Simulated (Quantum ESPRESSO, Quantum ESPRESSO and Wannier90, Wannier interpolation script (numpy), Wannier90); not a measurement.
## 1T ScF2 monolayer: anomalous Hall and Nernst conductivities from Wannier functions

How large a transverse current does the Berry curvature of 1T ScF2 monolayer drive, and how does it follow the filling?

Calculated with Quantum ESPRESSO and Wannier90; PBE, plane waves, spinors with spin–orbit coupling; Wannier interpolation.

## 1. Set-up

The cell holds 3 atoms: 1 Sc and 2 F. Its edges and angles: a = 3.114 Å, b = 3.114 Å, c = 15.620 Å, α = 90.0°, β = 90.0°, γ = 120.0°. own sheet built from covalent radii, 13 A of vacuum; start for a relaxation. Vacuum lies along c.

 

## 2. Coarse relaxation

The built sheet is only a guess, so atoms and in-plane cell are relaxed first, cheaply: no spin–orbit coupling and a coarse mesh. The height of the cell is held.

The input, relax.in:

```
&control
  calculation = 'vc-relax', prefix = 'w', outdir = './tmp', pseudo_dir = './pseudo', forc_conv_thr = 2e-03, etot_conv_thr = 1e-5, nstep = 45
/
&system
  ibrav = 0, nat = 3, ntyp = 2
  ecutwfc = 76
  occupations = 'smearing', smearing = 'fd', degauss = 0.003675
  nspin = 2
  starting_magnetization(1) = 0.136
/
&electrons
  conv_thr = 1e-09, mixing_beta = 0.4, electron_maxstep = 100
/
&ions
/
&cell
  cell_dofree = '2Dxy', press_conv_thr = 2.0
/
CELL_PARAMETERS angstrom
 3.1144400000 0.0000000000 0.0000000000
 -1.5572200000 2.6971840000 0.0000000000
 0.0000000000 0.0000000000 15.6200000000
ATOMIC_SPECIES
 Sc 1.0 Sc.upf
 F 1.0 F.upf
ATOMIC_POSITIONS crystal
 Sc 0.0000000000 0.0000000000 0.5000000000
 F 0.3333333300 0.6666666700 0.5838546100
 F 0.6666666700 0.3333333300 0.4161453900
K_POINTS automatic
 6 6 1 0 0 0
```

The run is started by

```sh
> OMP_NUM_THREADS=1 mpirun -n 4 pw.x -nk 4 -in relax.in > relax.out
```

The log of the run:

```text
[excerpt: banner, timings and solver notes left out]
Program PWSCF v.7.5 starts
     bravais-lattice index     =            0
     lattice parameter (alat)  =       5.8854  a.u.
     unit-cell volume          =     885.4584 (a.u.)^3
     number of atoms/cell      =            3
     number of atomic types    =            2
     number of electrons       =        25.00
     number of Kohn-Sham states=           17
[...]
Called by *egterg:
     Called by h_psi:
                                        0.00s GPU  (    2196 calls)
     General routines
     Parallel routines
=------------------------------------------------------------------------------=
   JOB DONE.
=------------------------------------------------------------------------------=
=------------------------------------------------------------------------------=
   JOB DONE.
=------------------------------------------------------------------------------=
[key lines of the parts left out:]
!    total energy              =    -195.76519400 Ry
total magnetization       =     0.83 Bohr mag/cell
the Fermi energy is     0.9869 ev
convergence has been achieved in  16 iterations
```

Run time: 3.4 min. Hardware: 4 MPI ranks of Arm Neoverse V1, shared host.

Over 11 geometries the lattice constant goes from 3.114 to 3.191 Å and the thickness between the outer atoms from 2.62 to 2.34 Å; the total force ends at 0.006 eV/Å.

## 3. Relaxation

A finer mesh and a tighter force limit carry the relaxation on; a new start also renews the basis for the changed cell.

The input, relax.in:

```
&control
  calculation = 'vc-relax', prefix = 'w', outdir = './tmp', pseudo_dir = './pseudo', forc_conv_thr = 4e-04, etot_conv_thr = 1e-5, nstep = 45
/
&system
  ibrav = 0, nat = 3, ntyp = 2
  ecutwfc = 76
  occupations = 'smearing', smearing = 'fd', degauss = 0.003675
  nspin = 2
  starting_magnetization(1) = 0.136
/
&electrons
  conv_thr = 1e-09, mixing_beta = 0.4, electron_maxstep = 100
/
&ions
/
&cell
  cell_dofree = '2Dxy', press_conv_thr = 0.5
/
CELL_PARAMETERS angstrom
 3.1912102990 0.0000000000 0.0000000000
 -1.5956051495 2.7636691877 0.0000000000
 0.0000000000 0.0000000000 15.6200000000
ATOMIC_SPECIES
 Sc 1.0 Sc.upf
 F 1.0 F.upf
ATOMIC_POSITIONS crystal
 Sc -0.0000000000 0.0000000000 0.5000000000
 F 0.3333333333 0.6666666667 0.5747468606
 F 0.6666666667 0.3333333333 0.4252531394
K_POINTS automatic
 8 8 1 0 0 0
```

The log of the run:

```text
[excerpt: banner, timings and solver notes left out]
[banner, memory and clock lines left out]
     bravais-lattice index     =            0
     lattice parameter (alat)  =       6.0305  a.u.
     unit-cell volume          =     929.6492 (a.u.)^3
     number of atoms/cell      =            3
     number of atomic types    =            2
     number of electrons       =        25.00
[...]
-0.00004092  -0.00000000   0.00000000           -6.02       -0.00        0.00
   0.00000000  -0.00004092   0.00000000            0.00       -6.02        0.00
  -0.00000000  -0.00000000   0.00001520           -0.00       -0.00        2.24
     XML data file, charge density, pseudopotentials, collected wavefunctions
                                        0.00s GPU  (    2794 calls)
                                        0.00s GPU  (    2794 calls)
[key lines of the parts left out:]
!    total energy              =    -195.76270649 Ry
total magnetization       =     0.00 Bohr mag/cell
the Fermi energy is     0.9629 ev
convergence has been achieved in  28 iterations
```

It took 3.9 min on 4 MPI ranks; 16 min of CPU time.

Over 11 geometries the lattice constant goes from 3.191 to 3.225 Å and the thickness between the outer atoms from 2.34 to 2.29 Å; the total force ends at 0.19 eV/Å.

## 4. Self-consistent run

Anomalous and spin Hall currents need spin–orbit coupling here, so the states are spinors from the start. The run fixes the density and the energy scale for the windows of the Wannier step. With the coupling on, the direction of the moments lowers the symmetry and decides which components may be finite.

Starting order: parallel moments, majority spin along (0.00, 0.00, 1.00).

The input, scf.in:

```
&control
  calculation = 'scf', prefix = 'w', outdir = './tmp', pseudo_dir = './pseudo'
/
&system
  ibrav = 0, nat = 3, ntyp = 2
  ecutwfc = 71
  occupations = 'smearing', smearing = 'fd', degauss = 0.003675
  nbnd = 39
  noncolin = .true., lspinorb = .true.
  starting_magnetization(1) = 0.136, angle1(1) = 0.0000, angle2(1) = 0.0000
/
&electrons
  conv_thr = 1e-09, mixing_beta = 0.4, mixing_mode = 'plain', electron_maxstep = 100
/
CELL_PARAMETERS angstrom
 3.22534843 0.00000000 0.00000000
 -1.61267422 2.79323368 0.00000000
 0.00000000 0.00000000 15.62000000
ATOMIC_SPECIES
 Sc 1.0 Sc.upf
 F 1.0 F.upf
ATOMIC_POSITIONS crystal
 Sc 0.00000000 0.00000000 0.50000000
 F 0.33333333 0.66666667 0.57337605
 F 0.66666667 0.33333333 0.42662395
K_POINTS automatic
 8 8 1 0 0 0
```

The run is started by

```sh
> OMP_NUM_THREADS=1 mpirun -n 4 pw.x -nk 4 -in scf.in > scf.out
```

The log of the run:

```text
[excerpt: banner, timings and solver notes left out]
[banner, memory and clock lines left out]
     bravais-lattice index     =            0
     lattice parameter (alat)  =       6.0950  a.u.
     unit-cell volume          =     949.6456 (a.u.)^3
     number of atoms/cell      =            3
     number of atomic types    =            2
     number of electrons       =        25.00
     number of Kohn-Sham states=           39
     kinetic-energy cutoff     =      71.0000  Ry
     charge density cutoff     =     284.0000  Ry
     scf convergence threshold =      1.0E-09
     mixing beta               =       0.4000
     number of iterations used =            8  plain     mixing
     Exchange-correlation= PBE
                           (   1   4   3   4   0   0   0)
     Noncollinear calculation with spin-orbit
     celldm(1)=   6.095025  celldm(2)=   0.000000  celldm(3)=   0.000000
     celldm(4)=   0.000000  celldm(5)=   0.000000  celldm(6)=   0.000000
     crystal axes: (cart. coord. in units of alat)
               a(1) = (   1.000000   0.000000   0.000000 )
               a(2) = (  -0.500000   0.866025   0.000000 )
               a(3) = (   0.000000   0.000000   4.842888 )
     reciprocal axes: (cart. coord. in units 2 pi/alat)
               b(1) = (  1.000000  0.577350 -0.000000 )
               b(2) = (  0.000000  1.154701  0.000000 )
               b(3) = (  0.000000 -0.000000  0.206488 )
     PseudoPot. # 1 for Sc read from file:
     ./pseudo/Sc.upf
     Pseudo is Norm-conserving + core correction, Zval = 11.0
     Generated using ONCVPSP code by D. R. Hamann
     PseudoPot. # 2 for F  read from file:
     ./pseudo/F.upf
     Pseudo is Norm-conserving + core correction, Zval =  7.0
     Generated using ONCVPSP code by D. R. Hamann
     atomic species   valence    mass     pseudopotential
     Sc               11.00     1.00000     Sc( 1.00)
     F                 7.00     1.00000     F ( 1.00)
     12 Sym. Ops., with inversion, found
   Cartesian axes
     site n.     atom                  positions (alat units)
         1        Sc     tau(   1) = (   0.0000000   0.0000000   2.4214438  )
         2        F      tau(   2) = (  -0.0000000   0.5773503   2.7767958  )
         3        F      tau(   3) = (   0.5000000   0.2886751   2.0660918  )
     number of k points=    10  Fermi-Dirac smearing, width (Ry)=  0.0037
                       cart. coord. in units 2pi/alat
        k(    1) = (   0.0000000   0.0000000   0.0000000), wk =   0.0156250
[... cut ...]
     0.1328   1.0623   2.1318   2.4174   2.7489   3.1069   3.4439   3.5811
     3.8103   4.1353   5.5435   6.1675   7.1539   7.2066   7.4316
          k = 0.1250 0.2165 0.0000 (  9590 PWs)   bands (ev):
   -50.3259 -49.6431 -29.3581 -29.3245 -28.8732 -28.6534 -28.5204 -28.0895
   -25.5474 -25.4307 -25.3093 -25.2111  -7.9547  -7.8730  -7.7968  -7.7654
    -7.5833  -7.5058  -7.1820  -7.1084  -6.9043  -6.8344  -6.6014  -6.5528
     0.7727   1.3037   1.8403   1.8527   1.9837   2.3812   2.6645   2.8086
     2.9035   3.0671   3.6099   3.9279   4.1888   4.3125   4.3735
          k = 0.1250 0.3608 0.0000 (  9598 PWs)   bands (ev):
   -50.3043 -49.6213 -29.5435 -29.2461 -28.9640 -28.7491 -28.5331 -28.1754
   -25.4966 -25.4103 -25.2663 -25.1278  -8.0667  -7.9151  -7.8561  -7.7389
    -7.5163  -7.4382  -7.2671  -7.1856  -7.0771  -6.9998  -6.6787  -6.6246
     0.5458   1.4655   1.5324   2.1940   2.2089   2.9267   3.0952   3.2901
     3.3351   3.7249   4.3039   4.6421   5.1885   5.2609   5.5702
          k = 0.1250 0.5052 0.0000 (  9608 PWs)   bands (ev):
   -50.2889 -49.6059 -29.6837 -29.2138 -29.0240 -28.8484 -28.4179 -28.2446
   -25.6102 -25.5397 -25.1098 -24.9568  -8.3026  -8.1411  -7.7874  -7.6688
    -7.4061  -7.3297  -7.1831  -7.1585  -7.0992  -7.0855  -6.8627  -6.8008
     0.3662   1.3066   1.8861   2.2361   2.5867   3.1521   3.2554   3.5000
     3.6160   3.9727   5.7689   6.2330   6.6825   6.7353   7.2159
          k = 0.2500 0.4330 0.0000 (  9580 PWs)   bands (ev):
   -50.2889 -49.6059 -29.6057 -29.2143 -29.0946 -28.7699 -28.4924 -28.3192
   -25.4589 -25.3641 -25.2370 -25.0957  -8.0856  -7.9515  -7.8394  -7.6916
    -7.5374  -7.4557  -7.2484  -7.1800  -7.1706  -7.0855  -6.8320  -6.7712
     0.7943   1.3303   1.8529   2.0367   2.1927   3.0475   3.2741   3.4003
     3.6069   3.8010   5.8603   6.2044   6.4427   6.4966   7.0588
          k = 0.2500 0.5774 0.0000 (  9606 PWs)   bands (ev):
   -50.2826 -49.5995 -29.6155 -29.2075 -29.1600 -28.7575 -28.4867 -28.3869
   -25.4453 -25.3423 -25.2235 -25.0851  -8.0545  -7.9142  -7.8746  -7.7435
    -7.5801  -7.4790  -7.2074  -7.1366  -7.1144  -7.0458  -6.9809  -6.9135
     0.8728   1.5946   1.8380   1.8672   2.4595   2.6671   3.3542   3.4870
     3.7047   3.8573   7.4275   7.8457   7.9335   8.0719   8.0787
     the Fermi energy is     1.0492 ev
!    total energy              =    -195.74900789 Ry
     estimated scf accuracy    <          2.6E-10 Ry
     smearing contrib. (-TS)   =      -0.00050941 Ry
     internal energy E=F+TS    =    -195.74849848 Ry
     The total energy is F=E-TS. E is the sum of the following terms:
     one-electron contribution =    -816.64203796 Ry
     hartree contribution      =     412.09140571 Ry
     xc contribution           =     -38.55321613 Ry
     ewald contribution        =     247.35534990 Ry
     total magnetization       =    -0.00     0.00     0.95 Bohr mag/cell
     absolute magnetization    =     0.95 Bohr mag/cell
     convergence has been achieved in  12 iterations
     XML data file, charge density, pseudopotentials, collected wavefunctions
                                        0.00s GPU  (     183 calls)
                                        0.00s GPU  (     183 calls)
```

It took 56 s on 4 MPI ranks; 3.7 min of CPU time.

Read from the output:

```yaml
fermi_energy: 1.049 eV
magnetization: 0, 0, 0.95 μB
absolute_magnetization: 0.95 μB
```

Spin moment in the sphere by atom:

```
atom  x (μB)  y (μB)  z (μB)   size
 Sc1   0.000   0.000   0.525  0.525
  F2   0.000   0.000   0.030  0.030
  F3   0.000   0.000   0.030  0.030
```

The run ends ferromagnetic, in the typed pattern.

## 5. States along a path

A path that lies mostly off the mesh serves as the test of the interpolation.

The input, bands.in:

```
&control
  calculation = 'bands', prefix = 'w', outdir = './tmp', pseudo_dir = './pseudo', verbosity = 'low'
/
&system
  ibrav = 0, nat = 3, ntyp = 2
  ecutwfc = 71
  occupations = 'smearing', smearing = 'fd', degauss = 0.003675
  nbnd = 39
  noncolin = .true., lspinorb = .true.
  starting_magnetization(1) = 0.136, angle1(1) = 0.0000, angle2(1) = 0.0000
/
&electrons
  conv_thr = 1e-09, mixing_beta = 0.4, mixing_mode = 'plain', electron_maxstep = 100, diago_full_acc = .true.
/
CELL_PARAMETERS angstrom
 3.22534843 0.00000000 0.00000000
 -1.61267422 2.79323368 0.00000000
 0.00000000 0.00000000 15.62000000
ATOMIC_SPECIES
 Sc 1.0 Sc.upf
 F 1.0 F.upf
ATOMIC_POSITIONS crystal
 Sc 0.00000000 0.00000000 0.50000000
 F 0.33333333 0.66666667 0.57337605
 F 0.66666667 0.33333333 0.42662395
K_POINTS crystal_b
4
 0.00000000 0.00000000 0.00000000 10
 0.50000000 -0.00000000 0.00000000 10
 0.33333333 0.33333333 0.00000000 10
 0.00000000 0.00000000 0.00000000 10
```

The run is started by

```sh
> OMP_NUM_THREADS=1 mpirun -n 4 pw.x -nk 4 -in bands.in > bands.out
```

The log of the run:

```text
[excerpt: banner, timings and solver notes left out]
[banner, memory and clock lines left out]
     bravais-lattice index     =            0
     lattice parameter (alat)  =       6.0950  a.u.
     unit-cell volume          =     949.6456 (a.u.)^3
     number of atoms/cell      =            3
     number of atomic types    =            2
     number of electrons       =        25.00
     number of Kohn-Sham states=           39
     kinetic-energy cutoff     =      71.0000  Ry
     charge density cutoff     =     284.0000  Ry
     Exchange-correlation= PBE
[...]
2.8215   2.9373   3.4043   3.4588   3.5216   3.5888   3.7401
          k = 0.0000 0.0000 0.0000 (  9613 PWs)   bands (ev):
   -50.3499 -49.6673 -29.4464 -29.1905 -28.7361 -28.6863 -28.2316 -27.9314
   -25.8819 -25.8208 -25.1439 -25.0285  -8.1893  -8.0293  -7.6693  -7.6366
    -7.5813  -7.5474  -6.7798  -6.7465  -6.6850  -6.6614  -6.6462  -6.6075
     1.1467   1.1632   1.1708   1.5211   1.5844   2.0089   2.2626   2.2721
     2.8520   2.9333   3.3895   3.3955   3.4562   3.5229   3.7250
     XML data file, pseudopotentials, collected wavefunctions
                                        0.00s GPU  (     298 calls)
                                        0.00s GPU  (     298 calls)
```

The job ended after 98 s (4 MPI ranks).

## 6. Non-self-consistent run

This interface needs every point of a uniform mesh, without symmetry, and many empty states for the outer window.

The input, nscf.in:

```
&control
  calculation = 'nscf', prefix = 'w', outdir = './tmp', pseudo_dir = './pseudo', verbosity = 'low'
/
&system
  ibrav = 0, nat = 3, ntyp = 2
  ecutwfc = 71
  occupations = 'smearing', smearing = 'fd', degauss = 0.003675
  nbnd = 102
  noncolin = .true., lspinorb = .true.
  starting_magnetization(1) = 0.136, angle1(1) = 0.0000, angle2(1) = 0.0000
  nosym = .true., noinv = .true.
/
&electrons
  conv_thr = 1e-09, mixing_beta = 0.4, mixing_mode = 'plain', electron_maxstep = 100, diago_full_acc = .true.
/
CELL_PARAMETERS angstrom
 3.22534843 0.00000000 0.00000000
 -1.61267422 2.79323368 0.00000000
 0.00000000 0.00000000 15.62000000
ATOMIC_SPECIES
 Sc 1.0 Sc.upf
 F 1.0 F.upf
ATOMIC_POSITIONS crystal
 Sc 0.00000000 0.00000000 0.50000000
 F 0.33333333 0.66666667 0.57337605
 F 0.66666667 0.33333333 0.42662395
K_POINTS crystal
25
 0.0000000000 0.0000000000 0.0000000000 0.04000000
 0.0000000000 0.2000000000 0.0000000000 0.04000000
 0.0000000000 0.4000000000 0.0000000000 0.04000000
 ... (the rest of the uniform mesh)
```

The run is started by

```sh
> OMP_NUM_THREADS=1 mpirun -n 4 pw.x -nk 4 -in nscf.in > nscf.out
```

The log of the run:

```text
[excerpt: banner, timings and solver notes left out]
[banner, memory and clock lines left out]
     bravais-lattice index     =            0
     lattice parameter (alat)  =       6.0950  a.u.
     unit-cell volume          =     949.6456 (a.u.)^3
     number of atoms/cell      =            3
     number of atomic types    =            2
     number of electrons       =        25.00
     number of Kohn-Sham states=          102
     kinetic-energy cutoff     =      71.0000  Ry
     charge density cutoff     =     284.0000  Ry
[...]
14.4363  14.4495  14.5178  14.5736  15.2557  15.4713  15.5820  15.6658
    16.8309  16.9623  17.0164  17.1034  17.6188  17.8234  18.2266  18.3273
    18.9952  19.0115  19.1922  19.2516  20.3824  20.5122  20.6968  20.8824
    21.1284  21.2548  21.7416  21.8819  23.0614  23.1807  23.2316  23.2591
    23.7692  23.8713  24.0181  24.1065  24.3392  24.4045
     the Fermi energy is     1.0448 ev
     (compare with:     1.0492 eV, computed in scf)
     XML data file, pseudopotentials, collected wavefunctions
                                        0.00s GPU  (     391 calls)
                                        0.00s GPU  (     391 calls)
```

The job ended after 5.4 min (4 MPI ranks).

## 7. Overlaps, projections and spin matrices

Overlaps between neighbouring points give spreads and the position operator; the spin matrices serve the spin current.

The input, pw2wan.in:

```
&inputpp
  outdir = './tmp', prefix = 'w', seedname = 'w'
  write_mmn = .true., write_amn = .true., write_spn = .true., spn_formatted = .true.
/
```

The run is started by

```sh
> OMP_NUM_THREADS=1 mpirun -n 4 pw2wannier90.x -in pw2wan.in > pw2wannier90.out
```

The log of the run:

```text
[excerpt: banner, timings and solver notes left out]
[banner, memory and clock lines left out]
     Reading nscf_save data
     ./tmp/w.save/
     IMPORTANT: XC functional enforced from input :
     Exchange-correlation= PBE
                           (   1   4   3   4   0   0   0)
     Any further DFT definition will be discarded
     Please, verify this is what you really want
     Reading collected, re-writing distributed wavefunctions
      Spin CASE ( non-collinear )
  Wannier mode is: standalone
  -----------------
  *** Reading nnkp
  -----------------
[...]
0.000000    0.000000    2.421444  2  1  1    1.000000
[... cut ...]
  *** Compute  A projections
  Number of local k points =       25
  AMN calculated
  ---------------
  *** Compute  M
  ---------------
  Number of local k points =       25
  MMN calculated
  ------------------
  *** Compute  Spin
  ------------------
  Number of local k points =       25
  SPIN calculated
  *** Orbital terms are not computed
  *** SHC terms are not computed
  ----------------
  *** Write bands
  ----------------
  *** Plot info is not printed
  *** Parity info is not printed
  ------------
  *** Stop pp
  ------------
     Internal routines:
     Internal routines:
```

The job ended after 46 s (4 MPI ranks; 3.1 min of CPU time).

(Part 1 of 3 ends here.)

[Logs and program files are shortened in this print: banners, set-up blocks, solver, clock and traceback lines can be left out without a mark of their own.]

[Logs are printed without paths, hosts, clocks, repeated set-up lines and the standing remarks that a program may print on its own settings, such as how far it seeks lower states.]

[Hosts, paths, dates, database ids (printed as entryN), source tags and the programs' standing remarks are cut or masked in the printed files.]

[Where a cell is said to come from a database of computed structures, the database is the Materials Project.]

[Lattice constants of own cells that a recipe calls measured were typed without a cited source.]
